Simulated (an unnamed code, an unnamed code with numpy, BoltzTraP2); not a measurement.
# Carriers in LuSb (invented, started as zincblende), part 2 of 3

Aim: where do the bands of LuSb (invented, started as zincblende) have their extrema, how heavy are electrons and holes, and what Seebeck coefficient follows?

unnamed code; DFT PBEsol, scalar-relativistic, plane waves, PAW.

So far, gap on the ground-state mesh (eV): step 2 (a first look on a coarse mesh) 1.33; step 3 (relaxing cell and atoms, k-mesh 6×6×6, smearing width 0.02 eV) 1.45; step 4 (relaxing cell and atoms, k-mesh 8×8×8, smearing width 0.02 eV) 1.45. The relaxed cell has a = 6.745 Å (conventional setting).

### Step 5. Tight relaxation

The runs that follow take small differences, which need a base closer to rest than an ordinary relaxation gives.

The input, input.yaml:

```yaml
crystal:
  lattice:
    - [0.0, 3.3726785384, 3.3726785384]
    - [3.3726785384, 0.0, 3.3726785384]
    - [3.3726785384, 3.3726785384, 0.0]
  atoms:
    - { symbol: Lu, position: [0.0, 0.0, 0.0] }
    - { symbol: Sb, position: [0.75, 0.75, 0.75] }
kpoints:
  mp_grid: { grid: [8, 8, 8] }
hamiltonian:
  xc: pbesol
scf:
  occupations: { method: fixed }
output:
  forces: true
  stress: true
  eigenvalues: true
relax:
  adjacent_minimum: "off"
  f_tol: 0.001
  max_steps: 60
  cell: { stress_tol: 0.01 }
```

Command:

```sh
> dft run input.yaml --threads 2 --pin off --max-ram 5120MiB --backend cpu --events-out ev --progress --plain --runs-dir out
```

Numbers of over 12 decimals in the logs are rounded to 6 here.

What it wrote:

```text
[...]
Crystal: 2 atoms, lattice volume = 76.728 Å³
Basis set: ecut = 420 eV, 1459 PW (Γ), exchange–correlation on 64×64×64 points (8 copies of the dense FFT grid, shifted against one another)
Bands: 24, of which v1, the nominal top of the filled ones, is band 20 counted from 1 (19 counted from 0)
Symmetry: 24 space group operations
[...]
k-points: 29 of 512 (time reversal used)
[...]
k-point 28: bands = [... 16 lower, 2.3920, 5.1826, 5.6648, 6.7209, 8.5855, 10.0185, 10.3834, 11.0856]
--- Relaxed structure (3 steps of the walk, 3 accepted, 1 SCFs on fresh bases) ---
[...]
cell:  # Å, volume = 76.6804 Å³
    - [0, 3.371978, 3.371978]
    - [3.371978, 0, 3.371978]
    - [3.371978, 3.371978, 0]
  atoms:
    - { symbol: Lu, position: [0, 0, 0] }
    - { symbol: Sb, position: [0.750000, 0.750000, 0.750000] }
[key lines of the parts left out:]
SCF converged after 6 iterations
Free energy (F): -21020.425212 eV
Fermi energy:    6.879252 eV
P = ⅓ Tr σ = -0.0000 GPa (-0.000 kbar)
```

Elapsed: 14 s, on 2 threads of Arm Neoverse V2, shared host; peak memory 0.4 GiB; 28 s of CPU time.

Little changed from the start: no atom moved by 0.005 Å and no cell edge by 0.1 %.

Numbers from this step:

- pressure: -1.10e-5 GPa
- volume per atom: 38.34 Å³
- gap on the ground-state mesh: 1.450 eV
- direct gap on the ground-state mesh: 1.450 eV

### Step 6. Band mesh and path

Transport needs the bands over the whole zone. They are solved at fixed density on 18×18×18 points, with empty bands.

The input, input.yaml:

```yaml
crystal:
  lattice:
    - [0.0, 3.3719777722, 3.3719777722]
    - [3.3719777722, 0.0, 3.3719777722]
    - [3.3719777722, 3.3719777722, 0.0]
  atoms:
    - { symbol: Lu, position: [0.0, 0.0, 0.0] }
    - { symbol: Sb, position: [0.75, 0.75, 0.75] }
kpoints:
  mp_grid: { grid: [8, 8, 8] }
  band_path:
    path:
      - [[0.0, 0.0, 0.0], [-0.5, -0.5, 0.0], [-0.375, -0.375, 0.25]]
      - [[-0.375, 0.0, 0.375], [0.0, 0.0, 0.0], [0.0, 0.0, 0.5], [-0.5, -0.25, 0.25], [-0.5, -0.5, 0.0]]
    npoints: 8
hamiltonian:
  xc: pbesol
scf:
  occupations: { method: gaussian, width: 0.01 }
  n_extra_bands: 8
output:
  eigenvalues: true
  boltztrap: { nscf_kmesh: [18, 18, 18] }
checkpoint:
  read: start.run
  write: ck
  compress: false
  write_wavefunctions: false
  write_every: 100000
```

What it wrote:

```text
Warning: checkpoint.read: basis.xc_grid differs: saved 2, current 1 (points along each axis for each point of the dense box; where the key is left out runs that use forces, runs that use the stress, dielectric runs by a finite field, finite-displacement phonons, runs of phonons.displacement_patterns under a GGA or a meta-GGA, phonons by method: dfpt, dielectric runs by the response, runs on support functions, runs on [...]
[...]
Crystal: 2 atoms, lattice volume = 76.680 Å³
Basis set: ecut = 420 eV, 1459 PW (Γ)
Bands: 28, of which v1, the nominal top of the filled ones, is band 20 counted from 1 (19 counted from 0)
Symmetry: 24 space group operations
[...]
k-points: 29 of 512 (time reversal used)
[...]
SCF iter   2: F=-21020.425209 eV  HF=-21020.425209 eV  |F-HF|=9.19e-9  |Δ(HF+E_count)|=   1.59e-7  Δρ=2.53e-6  dr2=8.34e-9  ethr=1.33e-11  ⟨swp⟩=7.9  Hψ=4664  notcnv=0
SCF 1 converged in 2 iterations: F = -21020.425209 eV  dr2 = 8.34e-9
[...]
NSCF: frozen V_eff on 50 k-points
[...]
SCF converged after 2 iterations
Free energy (F): -21020.425209 eV
[...]
Internal energy: -21020.425209 eV  (E = F + TS)
E sigma→0 (E₀):  -21020.425209 eV
Fermi energy:    7.604150 eV
[...]
--- Band table (eV; the first three rows and the last of 29) ---
  k-point 0: bands = [... 16 lower, 2.4000, 6.4601, 6.4601, 6.4601, 9.6785, 10.0662, 10.0662, 13.6552, ... 4 higher]
  k-point 1: bands = [... 16 lower, 2.4006, 6.0790, 6.5002, 6.5002, 9.9859, 9.9859, 10.2474, 12.6857, ... 4 higher]
  k-point 2: bands = [... 16 lower, 2.4007, 5.4138, 6.5852, 6.5852, 9.9256, 9.9256, 11.0118, 11.4598, ... 4 higher]
  k-point 28: bands = [... 16 lower, 2.3919, 5.1827, 5.6648, 6.7209, 8.5855, 10.0185, 10.3833, 11.0856, ... 4 higher]
```

It took 22 s on 2 threads; peak memory 0.45 GiB.

Electronic bands along the path, in eV, zero at the Fermi level of the run; v1 is the highest filled band, c1 the lowest empty one:

```tsv
point	v3	v2	v1	c1	c2	c3	c4
Γ	-1.14	-1.14	-1.14	2.07	2.46	2.46	6.05
halfway	-2.34	-0.98	-0.98	1.43	2.79	3.67	4.49
X	-3.05	-0.72	-0.72	0.72	1.72	3.17	3.31
halfway	-2.94	-1.06	-0.74	0.80	1.95	2.96	3.48
U	-2.67	-1.64	-0.77	1.01	2.36	2.65	3.79
jump to K	-2.67	-1.64	-0.77	1.01	2.36	2.65	3.79
halfway	-2.31	-1.26	-0.94	2.03	2.58	3.00	4.37
Γ	-1.14	-1.14	-1.14	2.07	2.46	2.46	6.05
halfway	-2.19	-1.02	-1.02	2.32	2.32	3.41	3.86
L	-2.90	-0.94	-0.94	2.09	2.72	2.72	4.03
halfway	-2.65	-1.57	-0.86	1.52	2.48	2.65	4.05
W	-2.42	-1.94	-0.88	0.98	2.41	2.78	3.48
halfway	-2.84	-1.27	-0.81	0.86	2.10	2.93	3.39
X	-3.05	-0.72	-0.72	0.72	1.72	3.17	3.31
```

The electronic bands as a text plot (rows in eV, shown from -3.0 to 4.1 only):

```
    4.0 |       ++        ++++   ++         ++++ +++++++     +
    3.7 |    +++  +    ++++      ++                     ++    +
    3.4 |          +++++                    +             +++++++
    3.1 |         ++++++        +          +                 ++++
    2.8 |  +++++++      ++++++++   ++    ++  ++ +++++++++++++
    2.5 |++++             ++    +++++++++++  +++    ++++++++
    2.2 |++++     +     ++  ++++ ++++++++  ++   ++++        ++
    1.9 |    +     ++ ++        +                   ++        +++
    1.6 |            +      ++                        +
    1.3 |     ++           +                           +
    1.0 |       +++     +++                             ++++++
    0.7 |          +++++                                      +++
    0.4 |
    0.1 |
   -0.2 |
   -0.5 |
   -0.8 |       *****************               *****************
   -1.1 |*******       **        ***************  ***         *
   -1.4 | *              *    ***    *  ***          *       *
   -1.7 |  **             * **     **                 **    *
   -2.0 |    *             *     **        *            ****
   -2.3 |     **                *           *            **
   -2.6 |       **       *******             ***     ****  **
   -2.9 |         *******                       *****        ****
         Γ           X  U|K            Γ         L        W     X
```

On this path the gap is direct, 1.45 eV, with the valence top at X and the conduction bottom at X.

### Step 7. Curvature at the band edges

Central differences along 13 directions give the curvature at each extremum. Two step lengths are used, which the caption names.

input.yaml, the sections that differ from step 6:

```yaml
kpoints:
  mp_grid: { grid: [8, 8, 8] }
output:
  eigenvalues: true
  eigenstates:
    kpoints:
      - [0.0, -0.5, -0.5]
      - [0.0, -0.495706665, -0.495706665]
      - [0.004293335, -0.5, -0.495706665]
      - [0.004293335, -0.495706665, -0.5]
      - [0.003035847, -0.496964153, -0.493928307]
      - [-0.003035847, -0.496964153, -0.5]
      - [0.003035847, -0.493928307, -0.496964153]
      - [-0.003035847, -0.5, -0.496964153]
      [... 98 more points cut here ...]
# crystal, hamiltonian, scf, checkpoint: as in step 6
```

What it wrote:

```text
[...]
Crystal: 2 atoms, lattice volume = 76.680 Å³
Basis set: ecut = 420 eV, 1459 PW (Γ)
Bands: 28, of which v1, the nominal top of the filled ones, is band 20 counted from 1 (19 counted from 0)
Symmetry: 24 space group operations
[...]
k-points: 29 of 512 (time reversal used)
[...]
SCF iter   2: F=-21020.425209 eV  HF=-21020.425209 eV  |F-HF|=9.19e-9  |Δ(HF+E_count)|=   1.59e-7  Δρ=2.53e-6  dr2=8.34e-9  ethr=1.33e-11  ⟨swp⟩=7.9  Hψ=4664  notcnv=0
SCF 1 converged in 2 iterations: F = -21020.425209 eV  dr2 = 8.34e-9
[...]
SCF converged after 2 iterations
Free energy (F): -21020.425209 eV
[...]
Internal energy: -21020.425209 eV  (E = F + TS)
E sigma→0 (E₀):  -21020.425209 eV
Fermi energy:    7.604150 eV
[...]
--- Band table (eV; the first three rows and the last of 29) ---
  k-point 0: bands = [... 16 lower, 2.4000, 6.4601, 6.4601, 6.4601, 9.6785, 10.0662, 10.0662, 13.6552, ... 4 higher]
  k-point 1: bands = [... 16 lower, 2.4006, 6.0790, 6.5002, 6.5002, 9.9859, 9.9859, 10.2474, 12.6857, ... 4 higher]
  k-point 2: bands = [... 16 lower, 2.4007, 5.4138, 6.5852, 6.5852, 9.9256, 9.9256, 11.0118, 11.4598, ... 4 higher]
  k-point 28: bands = [... 16 lower, 2.3919, 5.1827, 5.6648, 6.7209, 8.5855, 10.0185, 10.3833, 11.0856, ... 4 higher]
```

It took 14 s on 2 threads; peak memory 0.38 GiB; 27 s of CPU time.

This step gave:

```yaml
gap: 1.450 eV
least_direct_gap_at_the_extrema: 1.450 eV
```

Principal masses from central differences at 0.008 and 0.03 1/Å; none where several bands meet, where no mass tensor could be fitted or where the gap at the point is too small for a parabola. Band extrema:

```tsv
band	point	k1	k2	k3	valleys in the zone	degeneracy	E - E_VBM (eV)	direct gap there (eV)	m1 (m_e)	m2 (m_e)	m3 (m_e)	DOS mass of one valley (m_e)	conductivity mass (m_e)	non-parabolicity (1/eV)
conduction	X	0	-0.5	-0.5	3	1	1.45	1.45	1.18	1.18	1.26	1.21	1.21	-
valence	X	0	-0.5	-0.5	3	2	0	1.45	-	-	-	-	-	-
```

Cartesian directions of the cell. Directional masses, by row:

```tsv
band	point	branch from the edge	offset from the edge (eV)	m along 100 (m_e)	m along 010 (m_e)	m along 001 (m_e)	m along 110 (m_e)	m along 101 (m_e)	m along 011 (m_e)	m along 111 (m_e)
conduction	X	1	0	1.28	1.19	1.19	1.21	1.21	1.19	1.2
valence	X	1	0	2.11	1.82	1.82	1.96	1.96	8.21	4.18
valence	X	2	0	2.11	0.29	0.29	0.509	0.509	0.258	0.364
```

The band alignment (eV, zero at the valence-band maximum):

```tsv
	energy (eV)
conduction X	1.45
valence X	0.00
valence X	0.00
```

The refined gap is 1.450 eV, within a few meV of the value on the ground-state mesh. Spin–orbit coupling is left out, and with these heavy atoms it can move the edges and change the masses.

### Step 8. Boltzmann transport at constant relaxation time

The bands are interpolated by star functions and summed on a fine mesh. With rigid bands and one relaxation time τ, the Seebeck coefficient is free of τ and the conductivities scale with it.

This step: DFT PBEsol, scalar-relativistic, plane waves, PAW (unnamed code with numpy post-processing).

Numbers from this step:

```
hole density-of-states mass at 300 K     : 9.21 m_e, all valleys
electron density-of-states mass at 300 K : 2.45 m_e, all valleys; rough where light
gap used                                 : 1.450 eV
```

Rigid bands, constant relaxation time; rows that the mesh does not resolve are left out; x, y and z agree. Transport, by row, the first 40 of 48 rows:

```tsv
T (K)	doping (cm^-3, + holes)	mu - E_VBM (eV)	S x (uV/K)	sigma/tau x (1/(Ω m s))	kappa_e/tau x (W/(m K s))	S² sigma/tau x (W/(m K² s))	R_H, B along z (cm³/C)	Lorenz number (1e-8 V²/K²)	conductivity mass (m_e)	minority/majority carriers	mean S with tau ~ 1/DOS (uV/K)
300	-1.00e21	1.593	-74.5	2.46e19	1.70e14	1.37e11	-0.00545	2.3	1.14	1.20e-27	-41.5
300	-3.00e20	1.507	-139.1	7.50e18	4.67e13	1.45e11	-0.0194	2.08	1.13	1.10e-25	-101.8
300	-1.00e20	1.46	-220.5	2.49e18	1.45e13	1.21e11	-0.0594	1.94	1.13	2.10e-24	-179.9
300	-3.00e19	1.423	-319.4	7.44e17	4.21e12	7.59e10	-0.199	1.89	1.14	3.00e-23	-276.8
300	-1.00e19	1.392	-412.7	2.48e17	1.39e12	4.22e10	-0.599	1.87	1.14	2.90e-22	-369.3
300	-3.00e18	1.36	-515.9	7.43e16	4.15e11	1.98e10	-2	1.86	1.14	3.30e-21	-472.2
300	-1.00e18	1.332	-610.5	2.48e16	1.38e11	9.23e9	-6	1.86	1.14	3.00e-20	-566.7
300	-1.00e17	1.272	-808.8	2.48e15	1.38e10	1.62e9	-60	1.86	1.14	3.00e-18	-765
300	1.00e17	0.2289	961.9	1.06e15	4.67e9	9.82e8	118	1.47	2.65	3.00e-18	894.6
300	1.00e18	0.1694	763.5	1.06e16	4.67e10	6.19e9	11.8	1.47	2.66	3.00e-20	696.2
300	3.00e18	0.141	668.9	3.18e16	1.40e11	1.42e10	3.92	1.47	2.66	3.30e-21	601.6
300	1.00e19	0.1098	565.2	1.06e17	4.66e11	3.39e10	1.18	1.47	2.66	3.00e-22	497.9
300	3.00e19	0.0812	470.9	3.17e17	1.40e12	7.03e10	0.393	1.47	2.67	3.30e-23	403.6
300	1.00e20	0.0493	368.2	1.05e18	4.63e12	1.42e11	0.119	1.47	2.69	2.90e-24	301
300	3.00e20	0.019	276.6	3.05e18	1.37e13	2.34e11	0.0406	1.49	2.77	3.00e-25	209.4
300	1.00e21	-0.0183	182.3	9.28e18	4.30e13	3.09e11	0.0132	1.54	3.04	2.10e-26	115.9
600	-1.00e21	1.574	-135.3	2.41e19	2.98e14	4.41e11	-0.00515	2.06	1.17	1.60e-13	-90.7
600	-3.00e20	1.472	-220.4	7.36e18	8.70e13	3.57e11	-0.0183	1.97	1.15	3.80e-12	-170.3
600	-1.00e20	1.403	-309.1	2.46e18	2.84e13	2.35e11	-0.0557	1.92	1.15	4.30e-11	-257.6
600	-3.00e19	1.337	-410.8	7.39e17	8.44e12	1.25e11	-0.187	1.9	1.14	5.20e-10	-358.7
600	-1.00e19	1.278	-504.8	2.46e17	2.81e12	6.28e10	-0.561	1.9	1.14	4.80e-9	-452.6
600	-3.00e18	1.216	-608.4	7.39e16	8.41e11	2.73e10	-1.87	1.9	1.14	5.40e-8	-556.1
600	-1.00e18	1.159	-703	2.46e16	2.80e11	1.22e10	-5.62	1.9	1.14	4.80e-7	-650.7
600	-1.00e17	1.04	-901.4	2.46e15	2.82e10	2.00e9	-56.2	1.91	1.14	4.90e-5	-849.1
600	1.00e17	0.5262	1056	6.45e14	5.97e9	7.19e8	195	1.54	4.37	4.90e-5	1009
600	1.00e18	0.4072	858.2	6.45e15	5.40e10	4.75e9	19.5	1.4	4.37	4.90e-7	814.6
600	3.00e18	0.3503	763.5	1.93e16	1.62e11	1.13e10	6.5	1.4	4.37	5.40e-8	720
600	1.00e19	0.2881	659.8	6.44e16	5.40e11	2.81e10	1.95	1.4	4.37	4.90e-9	616.3
600	3.00e19	0.2312	565.2	1.93e17	1.62e12	6.17e10	0.652	1.4	4.38	5.40e-10	521.8
600	1.00e20	0.1685	461.8	6.41e17	5.39e12	1.37e11	0.196	1.4	4.4	4.80e-11	418.8
600	3.00e20	0.1107	368	1.90e18	1.61e13	2.57e11	0.0663	1.41	4.46	5.20e-12	326.2
600	1.00e21	0.0449	267.3	6.06e18	5.30e13	4.33e11	0.0208	1.46	4.65	4.40e-13	229.7
900	-1.00e21	1.545	-176.2	2.35e19	3.86e14	7.29e11	-0.00481	1.83	1.2	1.10e-8	-136.2
900	-3.00e20	1.42	-270.3	7.16e18	1.16e14	5.23e11	-0.017	1.8	1.18	1.90e-7	-222.1
900	-1.00e20	1.325	-361.8	2.40e18	3.85e13	3.14e11	-0.0517	1.78	1.17	1.90e-6	-311.6
900	-3.00e19	1.229	-464.5	7.21e17	1.15e13	1.55e11	-0.173	1.78	1.17	2.20e-5	-413.5
900	-1.00e19	1.143	-558.7	2.40e17	3.88e12	7.50e10	-0.521	1.79	1.17	2.00e-4	-507.6
900	-3.00e18	1.049	-661.3	7.23e16	1.28e12	3.16e10	-1.73	1.97	1.17	0.0022	-610.9
900	-1.00e18	0.965	-747	2.46e16	7.62e11	1.37e10	-5.05	3.44	1.17	0.02	-702.9
900	-1.00e17	0.839	-700.1	5.35e15	1.78e12	2.62e9	-18.8	37	-	0.5	-812.9
```

Mean of the diagonal. The Seebeck coefficient by p-type doping:

```tsv
p-type doping (cm^-3)	300 K (μV/K)	600 K (μV/K)	900 K (μV/K)
1.0e17	962	1056	-355
1.0e18	764	858	742
3.0e18	669	764	795
1.0e19	565	660	710
3.0e19	471	565	617
1.0e20	368	462	514
3.0e20	277	368	420
1.0e21	182	267	318
```

The density of states has structure finer than the step of the table below, so its rows give means over 0.1 eV, whole bins alone (the curve runs from -1.5 to 2.94 eV). Peaks (eV: height): -0.12: 17.0.

Density of states against energy, zero at the valence-band maximum; means over each step:

```tsv
energy (eV)	density of states (states/eV/cell)
-1.4	0.427
-1.3	0.340
-1.2	0.814
-1.1	1.49
-1.0	1.55
-0.9	1.64
-0.8	1.74
-0.7	1.86
-0.6	2.03
-0.5	2.34
-0.4	4.59
-0.3	4.80
-0.2	7.64
-0.1	9.58
0.0	1.00
0.1	0
0.2	0
0.3	0
0.4	0
0.5	0
0.6	0
0.7	0
0.8	0
0.9	0
1.0	0
1.1	0
1.2	0
1.3	0
1.4	0.0102
1.5	0.413
1.6	0.824
1.7	1.38
1.8	1.49
1.9	1.41
2.0	1.33
2.1	1.30
2.2	1.28
2.3	1.26
2.4	1.27
2.5	1.38
2.6	1.55
2.7	1.90
2.8	2.36
```

Settings: bands on 18×18×18 points, 1247 star functions (5 a point), sums on 108×108×108; no shift of the gap.

The thermal density-of-states mass of electrons, 2.5 mₑ, agrees with 2.5 mₑ from the curvature and the valley count.

[end of part 2 of 3]

[Launcher and loader lines and one remark on files are left out of these logs.]

[Logs are printed without paths, hosts, clocks, repeated set-up lines and the standing remarks that a program may print on its own settings, such as how far it seeks lower states.]

[Hosts, paths, dates, database ids (printed as entryN), source tags and the programs' standing remarks are cut or masked in the printed files.]
